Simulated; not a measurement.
# Calculated records

```
ScB (built on the sites of a database entry of LaIn): from the cell to its phono
1.0
     2.90306    0.00000    0.00000
     0.00000    2.90306    0.00000
     0.00000    0.00000    2.90306
Sc B
1 1
Direct
  0.50000 0.50000 0.50000
  0.00000 0.00000 0.00000
# method: DFT LDA, scalar-relativistic, plane waves, PAW
# program: unnamed code
# settings of one run: cutoff 420 eV, 12×12×12 k-mesh, 4×4×4 q-mesh, Methfessel-Paxton occupations, smearing width 0.15 eV
# cost: 3 runs, 54 s in all on 8 threads of Intel Xeon Platinum 8488C (Sapphire Rapids), shared host (the runs of this entry)
# notes: The structure was built from a prototype and need not be the compound’s stable phase. With no gap, or one that is small against the smearing, the frequencies hang on the k mesh and the smearing, most of all near Kohn anomalies. The starting cell was built on a prototype and not taken from a measurement, so the phase need not exist. These are harmonic frequencies at zero temperature: anharmonic shifts, linewidths and thermal expansion are left out.
# space group (within 0.01 Å): Pm-3m
# volume per atom: 12.2 Å³
# electronic character: no gap on this mesh
# highest optical mode at the zone centre (no LO-TO term): 360 cm⁻¹
# lowest optical zone-centre mode: 360 cm⁻¹
# lowest mode on the q mesh (acoustic modes at Γ apart): 82.9 cm⁻¹
# highest frequency on the path or at a solved wavevector: 533 cm⁻¹
# zero-point energy per atom: 57.3 meV
# heat capacity at 300 K: 20.4 J/(mol atoms K)
# vibrational entropy at 300 K: 21.0 J/(mol atoms K)
# Debye temperature (second moment): 631 K
# imaginary modes on the 4×4×4 q mesh: none
```

[Logs are printed without paths, hosts, clocks, repeated set-up lines and the standing remarks that a program may print on its own settings, such as how far it seeks lower states.]

[Hosts, paths, dates, database ids (printed as entryN), source tags and the programs' standing remarks are cut or masked in the printed files.]
